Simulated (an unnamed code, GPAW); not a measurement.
**Dielectric function and optical constants of LiTaO2 (model structure)**

Aim: the dielectric function of LiTaO2 (model structure), and the optical constants that follow from it. The cell was made here by substitution or stacking, whether or not such a phase is known. It was built so: All S replaced by O and V replaced by Ta in the P-3m1 structure of LiVS2. The cell is first relaxed with the unnamed code.

Program: GPAW 26.7.0. Level of theory: DFT, PBE, plane-wave PAW (GPAW data sets), scalar-relativistic, RPA, optical limit. Results are calculated unless marked as measured.

## Step 1: Starting point

The structure is trigonal, space group P-3m1 (No. 164). The conventional cell has a = 3.002 Å, b = 3.002 Å, c = 5.452 Å, α = 90.00°, β = 90.00°, γ = 120.00°. Nearest to Ta lie 6 O at 2.16 Å. Nearest to O lie 3 Ta at 2.16 Å and 3 Li at 2.26 Å. Nearest to Li lie 6 O at 2.26 Å. All S replaced by O and V replaced by Ta in the P-3m1 structure of LiVS2. Farther neighbours and most contacts between anions are not listed.

## Step 2: Relaxation

The structure was built or cut out here, so it is relaxed before any spectrum is computed.

This step: DFT, PBE, plane-wave PAW, default files, scalar-relativistic, relaxation (unnamed code).

The input, input.yaml:

```yaml
crystal:
  lattice:
    - [3.0023397798, 0.0, 0.0]
    - [-1.5011698899, 2.6001025201, 0.0]
    - [0.0, 0.0, 5.45178291]
  atoms:
    - { symbol: Ta, position: [0.0, 0.0, 0.0] }
    - { symbol: O, position: [0.6666666667, 0.3333333333, 0.765] }
    - { symbol: O, position: [0.3333333333, 0.6666666667, 0.235] }
    - { symbol: Li, position: [0.0, 0.0, 0.5] }
kpoints:
  mp_grid: { grid: [9, 9, 4] }
scf:
  occupations: { method: fermi_dirac, width: 0.05 }
hamiltonian:
  xc: pbe
output:
  forces: true
  stress: true
relax:
  f_tol: 0.02
  max_steps: 50
  cell: {}
```

Command:

```sh
$ dft run input.yaml --threads 1 --pin off --max-ram 4096MiB --backend cpu --events-out ev --progress --plain --runs-dir out
```

Numbers of over 12 decimals in the logs are rounded to 6 here.

The program printed:

```text
Engine: dft, aarch64-unknown-linux-gnu
Pseudopotentials: kind: paw
Pseudopotential: Ta, paw, valence charge 13, recommended cutoff 420 eV (normal), Ta.paw
Pseudopotential: O, paw, valence charge 6, recommended cutoff 420 eV (normal), O.paw
Pseudopotential: Li, paw, valence charge 3, recommended cutoff 420 eV (normal), Li.paw
Functional definition: PBE
  parameter kappa = 0.804
  parameter beta = 0.066725
  exchange = pbe_x(kappa = kappa, mu = beta*pi^2/3)
  correlation = pbe_c(beta = beta)
Crystal: 4 atoms, lattice volume = 42.559 Å³
Basis set: ecut = 420 eV, 823 PW (Γ), exchange–correlation on 48×48×80 points (8 copies of the dense FFT grid, shifted against one another)
Bands: 18, of which v1, the nominal top of the filled ones, is band 14 counted from 1 (13 counted from 0)
Symmetry: 12 space group operations
Space group: P-3m1 (ITA 164), of the structure as read, at distance tolerance 3.5e-5 Å
k-points: 43 of 324
Non-local potential: Ta, projectors of the file, l = 0: 3, l = 1: 2, l = 2: 2, l = 3: 1
Non-local potential: O, projectors of the file, l = 0: 2, l = 1: 2, l = 2: 1
Non-local potential: Li, projectors of the file, l = 0: 3, l = 1: 2, l = 2: 1
PAW form: soft (Blöchl's): semilocal exchange-correlation on the pseudo side does not see the compensation charge
PAW one-centre angular grid: Ta, 590 points (default); XC on 64 Gauss nodes
PAW one-centre angular grid: O, 110 points (default); XC on 64 Gauss nodes
PAW one-centre angular grid: Li, 110 points (default); XC on 64 Gauss nodes
Initial density: superposition of atomic densities (neutral atoms: chi_scale 0, normalization atom), corrected by the library's trained network
Initial wavefunctions: pseudopotential atomic-orbital guess
Functional: x = pbe(κ = 0.804, μ = 0.219515), c = pbe(β = 0.066725)
SCF iter   1: F=—  HF=-11274.917610 eV  |F-HF|=—  |Δ(HF+E_count)|=         —  Δρ=5.53e-3  dr2=6.01e-3  ethr=1.77e-3  ⟨swp⟩=5.8  Hψ=3806  notcnv=0
preconditioner: auto → Kerker (q_TF=auto, 2.544 Å⁻¹)  [metal: Δε(μ)=0.044 eV  Ē_g=11.809 eV  σ=0.050 eV  W_gap=0.21  n_scr=10 (ndim 8)  ℏωp=24.1 eV  f_vac=0.009  D(μ)=1.51/eV (n_scr^D=10)]
SCF iter   2: F=—  HF=-11274.917459 eV  |F-HF|=—  |Δ(HF+E_count)|=   1.51e-4  Δρ=2.73e-3  dr2=9.56e-4  ethr=2.15e-5  ⟨swp⟩=1.7  Hψ=1270  notcnv=0
SCF iter   3: F=—  HF=-11274.917817 eV  |F-HF|=—  |Δ(HF+E_count)|=   3.58e-4  Δρ=9.48e-4  dr2=2.17e-4  ethr=3.42e-6  ⟨swp⟩=2.8  Hψ=1199  notcnv=0
SCF iter   4: F=—  HF=-11274.917887 eV  |F-HF|=—  |Δ(HF+E_count)|=   7.05e-5  Δρ=2.06e-4  dr2=1.67e-5  ethr=7.76e-7  ⟨swp⟩=2.0  Hψ=1052  notcnv=0
SCF iter   5: F=—  HF=-11274.917902 eV  |F-HF|=—  |Δ(HF+E_count)|=   1.49e-5  Δρ=4.26e-5  dr2=2.06e-6  ethr=5.96e-8  ⟨swp⟩=2.0  Hψ=1074  notcnv=0
SCF iter   6: F=—  HF=-11274.917902 eV  |F-HF|=—  |Δ(HF+E_count)|=   1.65e-7  Δρ=1.43e-5  dr2=2.26e-7  ethr=7.37e-9  ⟨swp⟩=2.1  Hψ=1046  notcnv=0
SCF iter   7: F=-11274.917902 eV  HF=-11274.917902 eV  |F-HF|=2.01e-9  |Δ(HF+E_count)|=   4.58e-8  Δρ=4.38e-6  dr2=1.77e-8  ethr=3.57e-10  ⟨swp⟩=4.4  Hψ=2470  notcnv=0
SCF 1 converged in 7 iterations: F = -11274.917902 eV  dr2 = 1.77e-8
  greatest PAW one-centre occupation: 1.000 electrons in one spin orbital (limit 2), on the Li atom at site 3 (counted from 0), in its partial waves of l = 0
relax step   1: F+E_penalty+E_count = -11274.91790200 eV  Δ(F+E_penalty+E_count) = +0.000e0 eV  max|allowed force component| = 1.438e0 eV/Å  Δτ_max = 0.0000 Å  P = -3.796 GPa  Ω = 42.559 Å³  (7 SCF iters, dr2 threshold 1.00e-7 eV, accepted)
Crystal: 4 atoms, lattice volume = 40.160 Å³
Basis set: ecut = 420 eV, 799 PW (Γ), exchange–correlation on 48×48×80 points (8 copies of the dense FFT grid, shifted against one another)
Initial density: handed on by an earlier stage of this run
Initial wavefunctions: those handed on with the density
iter 1 solved again at ethr=5.19e-4 eV; its pass at ethr=3.10e-3 eV (dr2=1.45e-1 eV) is discarded
SCF iter   1: F=—  HF=-11275.361387 eV  |F-HF|=—  |Δ(HF+E_count)|=         —  Δρ=1.73e-2  dr2=1.45e-1  ethr=5.19e-4  ⟨swp⟩=1.0  Hψ=5274  notcnv=0
preconditioner: auto → Kerker (q_TF=auto, 2.569 Å⁻¹)  [metal: Δε(μ)=0.037 eV  Ē_g=11.603 eV  σ=0.050 eV  W_gap=0.18  n_scr=10 (ndim 8)  ℏωp=24.9 eV  f_vac=0.000  D(μ)=0.81/eV (n_scr^D=2)]
SCF iter   2: F=—  HF=-11275.337111 eV  |F-HF|=—  |Δ(HF+E_count)|=   2.43e-2  Δρ=9.19e-3  dr2=4.43e-2  ethr=5.19e-4  ⟨swp⟩=2.0  Hψ=972  notcnv=0
SCF iter   3: F=—  HF=-11275.326995 eV  |F-HF|=—  |Δ(HF+E_count)|=   1.01e-2  Δρ=4.51e-3  dr2=1.42e-2  ethr=1.58e-4  ⟨swp⟩=2.4  Hψ=1276  notcnv=0
SCF iter   4: F=—  HF=-11275.324046 eV  |F-HF|=—  |Δ(HF+E_count)|=   2.95e-3  Δρ=1.12e-3  dr2=9.91e-4  ethr=5.07e-5  ⟨swp⟩=2.6  Hψ=1078  notcnv=0
SCF iter   5: F=—  HF=-11275.323878 eV  |F-HF|=—  |Δ(HF+E_count)|=   1.68e-4  Δρ=2.64e-4  dr2=7.02e-5  ethr=3.54e-6  ⟨swp⟩=2.2  Hψ=1078  notcnv=0
SCF iter   6: F=—  HF=-11275.323830 eV  |F-HF|=—  |Δ(HF+E_count)|=   4.77e-5  Δρ=8.74e-5  dr2=7.77e-6  ethr=2.51e-7  ⟨swp⟩=2.1  Hψ=1059  notcnv=0
SCF iter   7: F=-11275.323829 eV  HF=-11275.323829 eV  |F-HF|=9.85e-8  |Δ(HF+E_count)|=   9.79e-7  Δρ=2.73e-5  dr2=3.19e-7  ethr=1.43e-9  ⟨swp⟩=3.3  Hψ=3183  notcnv=0
SCF 2 converged in 7 iterations: F = -11275.323829 eV  dr2 = 3.19e-7
relax step   2: F+E_penalty+E_count = -11275.32382932 eV  Δ(F+E_penalty+E_count) = -4.059e-1 eV  max|allowed force component| = 4.486e-2 eV/Å  Δτ_max = 0.0895 Å  P = -1.973 GPa  Ω = 40.160 Å³  energy of the carried Pulay correction = +9.142e-3 eV  (7 SCF iters, dr2 threshold 4.00e-7 eV, accepted)
Crystal: 4 atoms, lattice volume = 39.393 Å³
iter 1 solved again at ethr=4.05e-6 eV; its pass at ethr=3.10e-3 eV (dr2=1.13e-3 eV) is discarded
SCF iter   1: F=—  HF=-11275.340591 eV  |F-HF|=—  |Δ(HF+E_count)|=         —  Δρ=2.74e-3  dr2=1.15e-3  ethr=4.05e-6  ⟨swp⟩=1.6  Hψ=4947  notcnv=0
preconditioner: auto → Kerker (q_TF=auto, 2.577 Å⁻¹)  [metal: Δε(μ)=0.030 eV  Ē_g=11.767 eV  σ=0.050 eV  W_gap=0.15  n_scr=10 (ndim 8)  ℏωp=25.1 eV  f_vac=0.000  D(μ)=0.77/eV (n_scr^D=2)]
SCF iter   2: F=—  HF=-11275.340405 eV  |F-HF|=—  |Δ(HF+E_count)|=   1.86e-4  Δρ=1.42e-3  dr2=3.39e-4  ethr=4.05e-6  ⟨swp⟩=2.1  Hψ=1029  notcnv=0
SCF iter   3: F=—  HF=-11275.340388 eV  |F-HF|=—  |Δ(HF+E_count)|=   1.69e-5  Δρ=5.07e-4  dr2=6.33e-5  ethr=1.21e-6  ⟨swp⟩=2.7  Hψ=1298  notcnv=0
SCF iter   4: F=—  HF=-11275.340390 eV  |F-HF|=—  |Δ(HF+E_count)|=   1.17e-6  Δρ=1.14e-4  dr2=4.55e-6  ethr=2.26e-7  ⟨swp⟩=2.0  Hψ=1071  notcnv=0
SCF iter   5: F=-11275.340393 eV  HF=-11275.340393 eV  |F-HF|=1.33e-7  |Δ(HF+E_count)|=   3.17e-6  Δρ=2.18e-5  dr2=1.87e-7  ethr=1.43e-9  ⟨swp⟩=3.2  Hψ=3150  notcnv=0
SCF 3 converged in 5 iterations: F = -11275.340393 eV  dr2 = 1.87e-7
relax step   3: F+E_penalty+E_count = -11275.34039293 eV  Δ(F+E_penalty+E_count) = -1.656e-2 eV  max|allowed force component| = 7.469e-4 eV/Å  Δτ_max = 0.0221 Å  P = -0.077 GPa  Ω = 39.393 Å³  energy of the carried Pulay correction = +1.218e-2 eV  (5 SCF iters, dr2 threshold 4.00e-7 eV, accepted)
[...]
relax step   4: F+E_penalty+E_count = -11275.34058557 eV  Δ(F+E_penalty+E_count) = -1.926e-4 eV  max|allowed force component| = 6.423e-3 eV/Å  Δτ_max = 0.0007 Å  P = +0.060 GPa  Ω = 39.378 Å³  energy of the carried Pulay correction = +1.224e-2 eV  (4 SCF iters, dr2 threshold 4.00e-7 eV, accepted)
[...]
relax step   5: F+E_penalty+E_count = -11275.34052781 eV  Δ(F+E_penalty+E_count) = +5.776e-5 eV  max|allowed force component| = 2.475e-3 eV/Å  Δτ_max = 0.0005 Å  P = +0.019 GPa  Ω = 39.395 Å³  energy of the carried Pulay correction = +1.217e-2 eV  (4 SCF iters, dr2 threshold 3.59e-8 eV, accepted)
[...]
relax step   6: F+E_penalty+E_count = -11275.33484639 eV  Δ(F+E_penalty+E_count) = +5.681e-3 eV  max|allowed force component| = 2.642e-3 eV/Å  Δτ_max = 0.0000 Å  P = -0.301 GPa  Ω = 39.395 Å³  stress off target by 4.33e-1 GPa  SCF on the basis re-selected at this cell (its energy is not comparable with the rows above)  (7 SCF iters)
[...]
relax step   7: F+E_penalty+E_count = -11275.33522863 eV  Δ(F+E_penalty+E_count) = -3.822e-4 eV  max|allowed force component| = 3.218e-3 eV/Å  Δτ_max = 0.0006 Å  P = +0.041 GPa  Ω = 39.322 Å³  energy of the carried Pulay correction = +2.906e-4 eV  (4 SCF iters, dr2 threshold 4.00e-7 eV, accepted)
iter 1 solved again at ethr=9.79e-8 eV; its pass at ethr=3.10e-3 eV (dr2=2.74e-5 eV) is discarded
SCF iter   1: F=—  HF=-11275.335048 eV  |F-HF|=—  |Δ(HF+E_count)|=         —  Δρ=2.36e-5  dr2=2.93e-7  ethr=9.79e-8  ⟨swp⟩=3.2  Hψ=5608  notcnv=0
preconditioner: auto → Kerker (q_TF=auto, 2.578 Å⁻¹)  [metal: Δε(μ)=0.126 eV  Ē_g=11.791 eV  σ=0.050 eV  W_gap=0.43  n_scr=10 (ndim 8)  ℏωp=25.1 eV  f_vac=0.000  D(μ)=0.76/eV (n_scr^D=2)]
SCF iter   2: F=—  HF=-11275.335013 eV  |F-HF|=—  |Δ(HF+E_count)|=   3.48e-5  Δρ=1.53e-5  dr2=2.18e-7  ethr=1.05e-9  ⟨swp⟩=2.0  Hψ=1326  notcnv=0
SCF iter   3: F=—  HF=-11275.335013 eV  |F-HF|=—  |Δ(HF+E_count)|=   3.19e-8  Δρ=7.28e-6  dr2=4.00e-8  ethr=7.77e-10  ⟨swp⟩=2.0  Hψ=1053  notcnv=0
SCF iter   4: F=—  HF=-11275.335013 eV  |F-HF|=—  |Δ(HF+E_count)|=   1.94e-9  Δρ=5.31e-6  dr2=8.54e-9  ethr=1.43e-10  ⟨swp⟩=2.0  Hψ=1075  notcnv=0
SCF iter   5: F=—  HF=-11275.335013 eV  |F-HF|=—  |Δ(HF+E_count)|=   1.61e-9  Δρ=1.02e-6  dr2=6.14e-10  ethr=3.05e-11  ⟨swp⟩=2.0  Hψ=1111  notcnv=0
SCF iter   6: F=-11275.335013 eV  HF=-11275.335013 eV  |F-HF|=1.82e-11  |Δ(HF+E_count)|=  1.11e-10  Δρ=3.00e-7  dr2=3.94e-11  ethr=1.00e-12  ⟨swp⟩=3.2  Hψ=3179  notcnv=0
SCF 8 converged in 6 iterations: F = -11275.335013 eV  dr2 = 3.94e-11
relax step   8: F+E_penalty+E_count = -11275.33501328 eV  Δ(F+E_penalty+E_count) = +2.153e-4 eV  max|allowed force component| = 3.269e-3 eV/Å  Δτ_max = 0.0000 Å  P = +0.034 GPa  Ω = 39.322 Å³  stress off target by 3.71e-2 GPa  SCF on the basis re-selected at this cell (its energy is not comparable with the rows above)  (6 SCF iters)
basis re-selected at this cell: Δ(F+E_penalty+E_count) = +2.153e-4 eV, ΔP = -0.007 GPa vs the last step (what re-selecting the basis moved, of the pressure what is left beyond the Pulay correction that the steps carried, after the strain that the cell walked since its last selection, with what the two solves' SCF thresholds leave and, on support functions, any second-order correction that the steps lacked; it is no m [...]
SCF converged after 6 iterations
Free energy (F): -11275.335013 eV
Harris-Foulkes:  -11275.335013 eV  (|F-HF|=1.82e-11)
Internal energy: -11275.329127 eV  (E = F + TS)
E sigma→0 (E₀):  -11275.332070 eV
Entropy (-TS):   -0.005887 eV (-1.472 meV/atom)
Fermi energy:    13.400181 eV
--- Per-component energies (eV) ---
  E_band       = -211.635259
  E_kinetic    = 742.216947
  E_local      = -1546.416398  (includes V_loc(G=0)·N_el)
  E_nonlocal   = 77.669274
  E_hartree    = 560.627871
  E_xc         = -378.668837
  E_vxc        = -408.790895  (∫ρ·V_xc dr)
  E_paw        = -8734.121815  (= ΣΔE_a)
  E_vpaw       = -197.574927  (= ΣTr[D̂ρ^β])
  E_aug_tail   = 0.004968  (compensation charges beyond the density's cutoff)
  E_ewald      = -1996.641138
  E_smearing   = -0.005887  (= −TS)
  E_closure    = 0.000000  (closes the sum)
  Σ components = -11275.335013   (vs F -11275.335013, Δ=0.00e0)
--- Forces (eV/Å), atoms counted from 1 ---
  atom   1  Ta     0.00000000     0.00000000     0.00000000
  atom   2  O     -0.00000000     0.00000000    -0.00326918
  atom   3  O      0.00000000    -0.00000000     0.00326918
  atom   4  Li     0.00000000     0.00000000     0.00000000
  max |Σ_I F_I| component: 8.67e-19 eV/Å
--- Stress (GPa, compression-positive) ---
        0.037062       0.000000       0.000000
        0.000000       0.037062      -0.000000
        0.000000      -0.000000       0.026727
  P = ⅓ Tr σ = 0.0336 GPa (0.336 kbar)
--- Relaxed structure (6 steps of the walk, 6 accepted, 2 SCFs on fresh bases) ---
  F+E_penalty+E_count = -11275.33501328 eV   max|allowed force component| = 3.269e-3 eV/Å   (the final SCF, on the basis selected at the relaxed cell)
  cell:  # Å, volume = 39.3216 Å³
    - [2.853370, 0.0, 0.0]
    - [-1.426685, 2.471091, 0]
    - [0.0, 0, 5.576785]
  atoms:
    - { symbol: Ta, position: [0, 0, 0.0] }
    - { symbol: O, position: [0.666667, 0.333333, 0.744626] }
    - { symbol: O, position: [0.333333, 0.666667, 0.255374] }
    - { symbol: Li, position: [0, 0, 0.5] }
```

Wall time 15 s (1 thread of Arm Neoverse V1, shared host); peak memory 0.34 GiB.

Step by step:

| step | energy less that of the first step (eV) | largest force component (eV/Å) | pressure (GPa) | volume (Å³) |
| --- | --- | --- | --- | --- |
| 1 | 0.0000 | 1.4380 | -3.80 | 42.56 |
| 2 | -0.4059 | 0.0449 | -1.97 | 40.16 |
| 3 | -0.4225 | 0.0007 | -0.08 | 39.39 |
| 4 | -0.4227 | 0.0064 | 0.06 | 39.38 |
| 5 | -0.4226 | 0.0025 | 0.02 | 39.40 |
| 6* | -0.4169 | 0.0026 | -0.30 | 39.40 |
| 7 | -0.4173 | 0.0032 | 0.04 | 39.32 |
| 8* | -0.4171 | 0.0033 | 0.03 | 39.32 |

Relaxation steps marked * repeat the geometry before them on a plane-wave basis chosen anew for their cell, so energy and pressure can jump there.

Forces are held to the 12 operations that the run works with; a distortion that breaks them can't arise in this run.

| conventional cell, symmetrised | before | after | change |
| --- | --- | --- | --- |
| a (Å) | 3.002 | 2.853 | -5.0 % |
| b (Å) | 3.002 | 2.853 | -5.0 % |
| c (Å) | 5.452 | 5.577 | +2.3 % |
| volume (Å³/atom) | 10.64 | 9.83 | -7.6 % |

The atoms that moved most (Å, as changes of fractional coordinates times the final cell):

| atom | dx | dy | dz | length |
| --- | --- | --- | --- | --- |
| O3 | 0.000 | 0.000 | 0.114 | 0.114 |
| O2 | 0.000 | 0.000 | -0.114 | 0.114 |

Final coordinates:

```cif
data_structure
_symmetry_space_group_name_H-M 'P 1'
_symmetry_Int_Tables_number 1
_cell_length_a 2.8534
_cell_length_b 2.8534
_cell_length_c 5.5768
_cell_angle_alpha 90.000
_cell_angle_beta 90.000
_cell_angle_gamma 120.000
_cell_volume 39.32
loop_
_atom_site_label
_atom_site_type_symbol
_atom_site_fract_x
_atom_site_fract_y
_atom_site_fract_z
_atom_site_occupancy
Ta1 Ta 0.00000 0.00000 0.00000 1
O2 O 0.66667 0.33333 0.74463 1
O3 O 0.33333 0.66667 0.25537 1
Li4 Li 0.00000 0.00000 0.50000 1
```

The relaxation ends with a largest force component of 0.0033 eV/Å and a pressure of 0.03 GPa.

[end of part 1 of 3]

[Machine, clock and banner lines and Python warnings are left out of the logs.]

[Logs are printed without paths, hosts, clocks, repeated set-up lines and the standing remarks that a program may print on its own settings, such as how far it seeks lower states.]

[Hosts, paths, dates, database ids (printed as entryN), source tags and the programs' standing remarks are cut or masked in the printed files.]
